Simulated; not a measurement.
## LiY (built on the sites of a database entry of LiIn), mode at q = (0.25, -0.5, -0.25) of 49.7i cm⁻¹, pattern of space group no. 122: energy from the parent against largest atomic shift, fitted and tested on a withheld row

System: LiY (built on the sites of a database entry of LiIn), mode at q = (0.25, -0.5, -0.25) of 49.7i cm⁻¹, pattern of space group no. 122, 8 Li and 8 Y in the cell. Cell as run: a = 7.388, b = 7.388, c = 9.048 Å, angles 65.9, 65.9, 90.0°, 16 atoms. From the study “What LiY (built on the sites of a database entry of LiIn) distorts into”.

Method: DFT PBEsol, scalar-relativistic, plane waves, PAW. Settings shared by all rows: cutoff 420 eV, Methfessel-Paxton occupations, smearing width 0.2 eV. Each path keeps the symmetry of its pattern, so a lower phase may lie along a pattern not tried. The starting cell was built on a prototype and not taken from a measurement, so the phase need not exist.

Computed values, one withheld:

| largest atomic shift (Å) | energy from the parent (meV/atom) |
| --- | --- |
| 0 | 0.00 |
| 0.04 | -0.32 |
| 0.08 | -1.26 |
| 0.14 | ? |
| 0.22 | -8.54 |
| 0.32 | -15.26 |
| 0.45 | -19.58 |
| 0.6 | -4.17 |

Choose a law, fit it, and give the withheld energy from the parent (largest atomic shift = 0.14 Å).

**Law.** Measured from the parent, where it is zero, the energy is expanded in even powers of the amplitude, as for a mode whose two signs are alike. In symbols, E = c2 u² + c4 u⁴ + c6 u⁶, with energy from the parent in meV/atom.

**Fit.** Least squares on 6 rows gives c2 = -200.954, c4 = 500.433 and c6 = 71.1078.

| largest atomic shift (Å) | computed | fit | computed − fit |
| --- | --- | --- | --- |
| 0.04 | -0.32 | -0.320 | 0.000 |
| 0.08 | -1.26 | -1.266 | 0.006 |
| 0.22 | -8.54 | -8.546 | 0.006 |
| 0.32 | -15.26 | -15.254 | -0.006 |
| 0.45 | -19.58 | -19.582 | 0.002 |
| 0.6 | -4.17 | -4.170 | 0.000 |

The quadratic term is negative, so the parent is unstable along this mode; the fit's minimum lies at u = 0.439 Å, 19.6 meV/atom down.

**Prediction.** At largest atomic shift = 0.14 Å the law predicts -3.746 meV/atom. The computed value is -3.74 meV/atom, within one unit of its last digit of the prediction. The row lies between fitted rows, so this is an interpolation. The miss is of the size of the rounding of the printed values.

Measured cost of this study's runs, whether or not they are used above (LiY, cutoff 420 eV), all on 4 threads of Arm Neoverse V1, shared host:

| run | level | atoms | k-mesh | q-mesh | runs | wall time |
| --- | --- | --- | --- | --- | --- | --- |
| SCF | PBEsol | 4 | 4×4×4 | – | 1 | 1 s |
| cell relaxation | PBEsol | 4 | 10×10×10 | – | 2 | 3.1 to 7.8 s each |
| cell relaxation | PBEsol, spin-orbit | 4 | 10×10×10 | – | 1 | 11 s |
| cell relaxation | PBEsol | 4 | 12×12×12 | – | 1 | 6.1 s |
| DFPT phonons | PBEsol | 4 | 12×12×12 | – | 1 | 27 s |
| DFPT phonons | PBEsol | 4 | 12×12×12 | 4×4×4 | 1 | 14 min |
| SCF | PBEsol | 8 | 8×8×6 | – | 25 | 6 to 48 s each |
| cell relaxation | PBEsol | 8 | 8×8×6 | – | 5 | 22 s to 3.1 min each |
| DFPT phonons | PBEsol | 8 | 8×8×6 | – | 2 | 4 to 4.1 min each |
| cell relaxation | PBEsol | 8 | 6×8×6 | – | 1 | 22 s |
| DFPT phonons | PBEsol | 8 | 6×8×6 | – | 1 | 2.8 min |
| SCF | PBEsol | 16 | 6×6×6 | – | 8 | 15 to 28 s each |

[Hosts, paths, dates, database ids (printed as entryN), source tags and the programs' standing remarks are cut or masked in the printed files.]
